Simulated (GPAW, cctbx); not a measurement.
## TePb under hydrostatic strain (PBE): the 111 structure factor

Question: how do the X-ray and electron structure factors of 111 follow the lattice constant, and does the bonding part keep its size?

TePb (Fm-3m, 8 atoms in the cube) is run at 7 fixed lattice constants; settings at the smallest: PBE, 600 eV, 6×6×6 k-points, Fermi–Dirac width 0.02 eV. All densities: GPAW, PBE, all-electron density rebuilt from PAW, static atoms, no spin–orbit coupling; “free” means superposed spherical PBE atoms. F and V are absolute values.

```
 a (Å)   d (Å)  F free (e)  F crystal (e)  ΔF (e)  V free (V)  V crystal (V)  Δρ at the bond midpoint (e/Å³)
6.2976  3.6359      115.55         115.06   -0.48       1.080          1.198                           +0.03
6.3960  3.6927      115.66         115.13   -0.53       1.037          1.163                           +0.03
6.4813  3.7420      115.75         115.19   -0.57       1.001          1.135                           +0.03
6.5600  3.7874      115.84         115.23   -0.61       0.969          1.111                           +0.03
6.6453  3.8367      115.93         115.28   -0.65       0.937          1.086                           +0.03
6.8224  3.9389      116.10         115.36   -0.74       0.874          1.040                           +0.02
```

**Problem.** Fit |V(111)| of the crystal against a and predict it at a = 6.7306 Å.

Take x = a − 6.6. Least squares by hand for |V| = A + B·x, n = 6: Σx = -0.39740, Σy = 6.7330, Σx² = 0.200265, Σxy = -0.4982. B = (nΣxy − ΣxΣy)/(nΣx² − (Σx)²) = -0.3004, A = (Σy − BΣx)/n = 1.1023. Residuals: +0.005, -0.001, -0.003, -0.003, -0.003, +0.005 V.

At x = 0.1306 the line gives 1.063 V.

A parabola through the same points has an x² coefficient of +0.1191 (r.m.s. residual 0.000, against 0.003 for the line) and gives 1.063 V.

The withheld run gives 1.063 V: the line misses by 0.000 and the parabola by 0.000 V, on a range of 0.158 V across the series. The line's close hit is chance: its residuals are curved and cross zero near this point. Its full row: a (Å) 6.7306, d (Å) 3.8859, F free (e) 116.01, F crystal (e) 115.31, ΔF (e) -0.70, V free (V) 0.905, V crystal (V) 1.063, Δρ at the bond midpoint (e/Å³) +0.02.

|V| falls by 0.020 V, or 1.8 %, for each per cent of expansion. The bonding part ΔF goes from -0.48 e at the smallest cell to -0.74 e at the largest, so it grows as the cell expands. In V it is worth +10.9 to +19.0 %.

Wall times in the study that this comes from, which may hold more runs than are used here (TePb), on shared hosts:

| program | run | level | atoms | k-mesh | cutoff | hardware | runs | wall time |
| --- | --- | --- | --- | --- | --- | --- | --- | --- |
| GPAW | SCF and density | PBE | 2 | 6×6×6 | 600 eV | 4 MPI ranks of Arm Neoverse V2 | 7 | 6 to 6.5 s each |
| cctbx | structure factors | – | – | – | – | 1 thread of Arm Neoverse V2 | 7 | 0.26 to 0.29 s each |

Each time is that of one step. Some steps read the files of earlier runs, which need not all be listed here.

[Logs are printed without paths, hosts, clocks, repeated set-up lines and the standing remarks that a program may print on its own settings, such as how far it seeks lower states.]
